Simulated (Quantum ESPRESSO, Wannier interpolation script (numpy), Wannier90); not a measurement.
# 2H CoCl2 monolayer: intrinsic Hall effects, part 3 of 3

Wanted: a Wannier model of 2H CoCl2 monolayer with spin–orbit coupling, checked against the run, and its Hall response.

Quantum ESPRESSO and Wannier90; PBE, plane waves, spinors with spin–orbit coupling; Wannier interpolation.

So far. Step 3 (Relaxation): Over 10 geometries the lattice constant goes from 3.189 to 3.327 Å and the thickness between the outer atoms from 3.09 to 3.01 Å; the total force ends at 0.001 eV/Å. Step 4 (SCF on spinors): The run ends ferromagnetic, in the typed pattern.

### 11. Sums over the zone

Level of this step: Wannier interpolation of PBE plane-wave DFT on spinors with spin-orbit coupling, PseudoDojo norm-conserving fully relativistic potentials; rigid bands, intrinsic parts; majority spin along the axis (Wannier interpolation script (numpy)).

Now the model is summed over the zone. Several meshes show the convergence; the finer ones use the symmetry of the state to skip equivalent points.

A script takes Wannier90's subspace and gauge as they are, with no iterations of its own, and reads the exact spin matrices. Pairs of states closer than 0.02 eV are damped in the spin and orbital sums (the key broadening serves the optics alone). Meshes are rounded to multiples of the Wannier mesh, and the results are averaged over the point group, which imposes its zeros and equalities. The cell holds 15.9 Å along the normal, vacuum included. Logs give S/cm of that cell; tables and results give the sheet's conductance, and components with a current or field along the normal have no meaning. The axis is that of the majority spin, which the programs print as a positive magnetization.

berry.in

```
seed = w
model = wannier90
reduce_mesh = true
fermi_energy = -0.98641
temperature = 300
threads = 4
electrons = 23
moments = 0.000 0.000 2.435  -0.000 0.000 0.221  0.000 -0.000 0.221
meshes = 55 55 1  120 120 1  180 180 1
outer_window = -17.76 20.57
frozen_window = -17.76 2.01
broadening = 0.05
plane = -0.5 -0.5 -0.0  1 0 0  0 1 0
plane_points = 61
node_window = 0.2
node_mesh = 14
filled_bands = 23
```

The run is started by

```sh
python berry.py berry.in
```

The log of the run:

```text
Wannier interpolation of Berry-phase quantities

 bands 94, functions 28, k-points 25 (5 5 1), neighbours 8
 states in the outer window: 76 to 92; frozen: 26 to 26
 subspace: Omega_I = 20.5447 A^2 [...]; least singular value of the projections 4.57e-01; [...]; share on the trial orbitals 0.9838
 total spread 27.9667 A^2
   n      centre (A)                     spread (A^2)
   1    0.0000    0.0000    7.9750     1.8128
   2    0.0000    0.0000    7.9750     1.9310
   3    0.0000    0.0000    7.9750     0.5310
   4    0.0000    0.0000    7.9750     0.6018
   5    0.0000   -0.0030    7.9750     0.4829
   6    0.0000   -0.0030    7.9750     0.5743
[...]
sums are averaged over 12 operations of the point group (6 with time reversal)
 Fermi level of the model for 23 electrons at 300 K: -0.9826 eV (+4 meV from the typed one)
 model ready after 1 s

 anomalous Hall conductivity at the Fermi level (S/cm)
   mesh            T = 0: yz          zx          xy    |  T: yz          zx          xy       seconds   points summed
   55   55    1          0.0         0.0       120.1  |         0.0         0.0       114.5       1.0      3025
  120  120    1          0.0         0.0       104.5  |         0.0         0.0       115.1       0.9      2725
  180  180    1          0.0         0.0       102.5  |         0.0         0.0       113.9       1.9      5875
 mesh 55 55 1: spin Hall z:xy x:yz y:zx      42.6      -1.6      -3.6; orbital      31.9     -63.0       3.4; Nernst   0.000   0.000   0.742
 mesh 120 120 1: spin Hall z:xy x:yz y:zx      42.8      -1.6      -3.6; orbital      32.2     -63.0       3.1; Nernst   0.000   0.000   0.744
 mesh 180 180 1: spin Hall z:xy x:yz y:zx      42.4      -1.6      -3.6; orbital      31.7     -63.0       3.4; Nernst   0.000   0.000   0.744
 largest part removed by the averaging on the shifted mesh 55 55 1 (noise of model and mesh): ahc 0, shc 0, ohc 1

 at the Fermi level, T = 300 K: states below 23.000, density of states 4.401 /eV a cell
 anomalous Nernst conductivity yz zx xy (A/(m K)):     0.000     0.000     0.744
 plasma energies xx yy zz (eV):    0.899    0.899    0.000
 spin moment of the model (muB):    0.000    0.000    2.996
 orbital moment about the atoms (muB):   0.0000   0.0000   0.3595
 spin Hall conductivity ((hbar/e) S/cm); rows current, columns field
   x         0.0        0.0        0.0
             0.0        0.0       -1.6
             0.0        3.6        0.0
   y         0.0        0.0        1.6
             0.0        0.0        0.0
            -3.6        0.0        0.0
   z         0.0       42.4        0.0
           -42.4        0.0        0.0
             0.0        0.0        0.0
 orbital (atom-centred) Hall conductivity ((hbar/e) S/cm); rows current, columns field
   x         0.0        0.0        0.0
             0.0        0.0      -63.0
             0.0       -3.4        0.0
   y         0.0        0.0       63.0
             0.0        0.0        0.0
             3.4        0.0        0.0
   z         0.0       31.7        0.0
           -31.7        0.0        0.0
             0.0        0.0        0.0
[...]
curvature map on 61 x 61 points: largest |Omega| x y z (A^2)        0.0        0.0       98.0

 touching points of neighbouring bands within 0.2 eV: 0 found (0 s; the search isn't exhaustive)
    k (fractional)              lower band  E-EF (eV)  Chern number

 hybrid Wannier centres of the lowest 23 bands of the model
   normal  place   least direct gap (eV)   Chern number
   b3      0.0          0.021                  2

 done after 8 s
```

Run time: 8.1 s. Hardware: 4 threads of Intel Xeon Platinum 8375C at 2.90GHz (Ice Lake), shared host; peak memory 0.19 GiB.

The model follows the run's bands within 1.5 eV of the Fermi energy to 3.7 meV r.m.s. and 20 meV at worst, inside the 50 and 400 meV that were set as limits.

On the meshes from coarse to fine the Hall conductance at 300 K reads 0.471, 0.474 and 0.469 e²/h. The last step changes it by about 1 %, so at the Fermi energy the sum has settled for this model.

On the meshes from coarse to fine the spin Hall component z:xy at 300 K reads 0.175, 0.176 and 0.175 (hbar/e) e²/h. The last step changes it by under 1 %, so at the Fermi energy the sum has settled for this model.

Table of hybrid Wannier centre by k along the second vector; 7 of 23 lines; values in fraction of the first vector:

```
k along the second vector      1      2      3      4      5      6      7
                    0.000      0  0.001  0.001  0.002  0.235  0.264  0.287
                    0.050      0  0.001  0.002  0.238  0.261  0.286  0.313
                    0.100  0.001  0.002  0.245   0.26  0.285  0.309   0.31
                    0.150  0.001  0.002  0.253  0.261  0.283  0.302  0.307
                    0.200  0.001  0.002  0.257  0.266  0.283  0.297  0.306
                    0.250  0.001  0.002  0.004  0.256  0.274  0.284  0.294
                    0.300  0.001  0.002  0.034   0.25  0.283  0.285  0.294
                    0.350  0.001  0.002  0.193  0.244  0.288  0.294  0.296
                    0.400  0.001  0.002  0.238  0.253   0.29  0.297  0.306
                    0.450  0.001  0.003   0.01  0.234  0.279  0.292  0.298
                    0.500      0  0.001  0.003  0.019  0.233  0.289  0.293
                    0.550  0.001  0.003  0.029  0.234  0.291  0.292  0.298
                    0.600  0.001  0.003  0.043  0.238  0.288   0.29  0.297
                    0.650  0.001  0.002  0.065  0.243  0.281  0.287  0.296
                    0.700  0.001  0.002  0.087  0.249  0.272  0.285  0.295
                    0.750  0.001  0.002   0.11  0.254  0.262  0.283  0.295
                    0.800  0.001  0.002  0.164  0.254  0.255  0.282  0.297
                    0.850  0.001  0.002   0.25  0.251  0.257  0.283  0.303
                    0.900  0.001  0.002  0.244  0.255  0.284  0.285  0.309
                    0.950      0  0.001  0.002  0.237  0.264  0.286  0.303
                    1.000      0  0.001  0.001  0.002  0.235  0.264  0.287
```

The lowest 23 bands of the model come within 21 meV of the next, too close against the model's miss for its index to be trusted.

T = 300 K, mesh [180, 180, 1]. Anomalous Hall conductivity, xy against shift of the Fermi energy, zero at the neutral filling:

```
shift of the Fermi energy (eV)  anomalous Hall conductivity, xy (e²/h)
                         -1.50                                  -0.721
                         -1.35                                   -1.35
                         -1.20                                  -0.407
                         -1.05                                  -0.105
                         -0.95                                  -0.165
                         -0.80                                  -0.345
                         -0.65                                  -0.356
                         -0.50                                  -0.174
                         -0.35                                  -0.062
                         -0.20                                   0.089
                         -0.05                                   0.647
                          0.00                                   0.469
                          0.05                                   0.253
                          0.20                                  -0.009
                          0.35                                  -0.004
                          0.50                                   0.038
                          0.65                                   0.734
                          0.80                                   0.273
                          0.95                                   0.302
                          1.05                                   0.498
                          1.20                                   0.037
                          1.35                                       0
                          1.50                                       0
```

T = 300 K, mesh [180, 180, 1]. Spin Hall conductivity, z:xy against shift of the Fermi energy, zero at the neutral filling:

```
shift of the Fermi energy (eV)  spin Hall conductivity, z:xy ((hbar/e) e²/h)
                         -1.50                                         0.357
                         -1.35                                         0.668
                         -1.20                                         0.248
                         -1.05                                        -0.024
                         -0.95                                        -0.076
                         -0.80                                         -0.17
                         -0.65                                        -0.211
                         -0.50                                        -0.088
                         -0.35                                        -0.031
                         -0.20                                         0.039
                         -0.05                                         0.263
                          0.00                                         0.175
                          0.05                                         0.089
                          0.20                                        -0.022
                          0.35                                        -0.007
                          0.50                                         0.016
                          0.65                                         0.352
                          0.80                                         0.132
                          0.95                                         0.145
                          1.05                                         0.242
                          1.20                                         0.018
                          1.35                                        -0.002
                          1.50                                        -0.002
```

Sign(Ω) log10(1 + |Ω|/Å²), Ω along z of the filled states over k along [1.0, 0.0, 0.0] and k along [0.0, 1.0, 0.0].

Values, 12 rows by 16 columns, each cell a mean:
```
-0.10 -0.07 -0.05 -0.04 -0.04 -0.03 -0.11 -0.05 -0.16 -0.27 -0.14 -0.02  0.00 -0.08 -0.22 -0.23
-0.24 -0.14 -0.07 -0.11 -0.16 -0.15 -0.11 -0.04 -0.17 -0.24 -0.14  0.00  0.08  0.07 -0.04 -0.17
-0.09 -0.13 -0.07  0.06 -0.46 -0.79 -0.61 -0.01 -0.01 -0.12 -0.10 -0.02  0.06  0.09  0.06 -0.02
-0.05 -0.04 -0.02 -0.07 -0.02  0.02  0.05  0.02 -0.01 -0.09 -0.03 -0.04 -0.04 -0.03 -0.02 -0.04
-0.18 -0.11 -0.04 -0.18 -0.09 -0.09 -0.05 -0.05 -0.10 -0.13 -0.15 -0.04 -0.10 -0.18 -0.21 -0.21
-0.19 -0.16 -0.07  0.02 -0.06 -0.11 -0.13 -0.13 -0.14 -0.12 -0.09 -0.02  0.00 -0.18 -0.19 -0.19
-0.06 -0.06 -0.06 -0.01 -0.17  0.01 -0.03 -0.10 -0.13 -0.09 -0.01  0.03 -0.12 -0.08 -0.06 -0.06
 0.03  0.04 -0.02 -0.12 -0.36 -0.64  0.00 -0.02 -0.12 -0.12 -0.02  0.05 -0.76 -0.29 -0.15 -0.04
 0.04  0.03  0.02  0.00 -0.12 -0.28 -0.57 -0.03 -0.05 -0.11 -0.08  0.01 -0.58 -0.25 -0.18  0.00
 0.02 -0.06 -0.09 -0.06  0.01 -0.06 -0.12  0.01  0.04 -0.11 -0.15 -0.03  0.07 -0.07 -0.13  0.00
 0.06  0.04 -0.06 -0.08  0.00  0.10 -0.08 -0.05 -0.13 -0.10 -0.04 -0.03 -0.09 -0.14 -0.05 -0.07
-0.07  0.03  0.06  0.00  0.02  0.10 -0.06 -0.05 -0.16 -0.23 -0.11 -0.04 -0.08 -0.19 -0.22 -0.06
```
Columns: k along [1.0, 0.0, 0.0] from -0.5 to 0.5; rows upwards: k along [0.0, 1.0, 0.0] from -0.5 to 0.5.

### 12. Size in conductance quanta

The log gives 113.9 S/cm for a cell 15.95 Å high. A sheet's conductance is that value times the height: 113.9 S/cm × 15.95×10⁻⁸ cm = 1.817×10⁻⁵ S. One quantum is e²/h = 3.874×10⁻⁵ S, so the sheet carries 0.469 e²/h, whatever the vacuum.

### 13. Results

```json
{"state": "ferromagnetic", "anomalous Hall conductivity at 300 K, σ_xy": "0.469 e²/h", "anomalous Nernst conductivity at 300 K": "1.2 nA/K, in doubt", "spin Hall conductivity z:xy (spin:current,field) at 300 K": "0.175 (hbar/e) e²/h", "Wannier functions": "28, miss along the path 3.7 meV r.m.s. near the Fermi energy"}
```

In words: At 300 K the intrinsic Hall conductivity of the sheet is 0.469 e²/h. The spin Hall conductivity z:xy is 0.175 (hbar/e) e²/h. Within ±1.0 eV this spin Hall component is largest in size, about 0.35, with the Fermi energy shifted by 0.65 eV, and it changes sign in that range; away from zero shift the mesh wasn't checked. In doubt: the Nernst value (not checked against a second model). A shift of the Fermi energy by ±0.1 eV moves the largest component between 0.136 and 0.647 e²/h, so doping, disorder or another functional can change it much. The curvature on the map reaches about 98 Å². In the results only the spin Hall component with the spin along the moments is given; where spin–orbit splittings are small, it also hangs on the damping of close pairs (0.02 eV here). Only the intrinsic part is computed; wherever there are carriers, scattering adds side-jump and skew parts of either sign. The typed magnetic state was kept; it was not shown to be the lowest, and a real sample may order otherwise. Without a Hubbard U, semilocal functionals describe the d shells of such compounds poorly.

[Logs and program files are shortened in this print: banners, set-up blocks, solver, clock and traceback lines can be left out without a mark of their own.]

[Logs are printed without paths, hosts, clocks, repeated set-up lines and the standing remarks that a program may print on its own settings, such as how far it seeks lower states.]

[Hosts, paths, dates, database ids (printed as entryN), source tags and the programs' standing remarks are cut or masked in the printed files.]

[Where a cell is said to come from a database of computed structures, the database is the Materials Project.]

[Lattice constants of own cells that a recipe calls measured were typed without a cited source.]

[This study's Quantum ESPRESSO runs used version 7.5.]
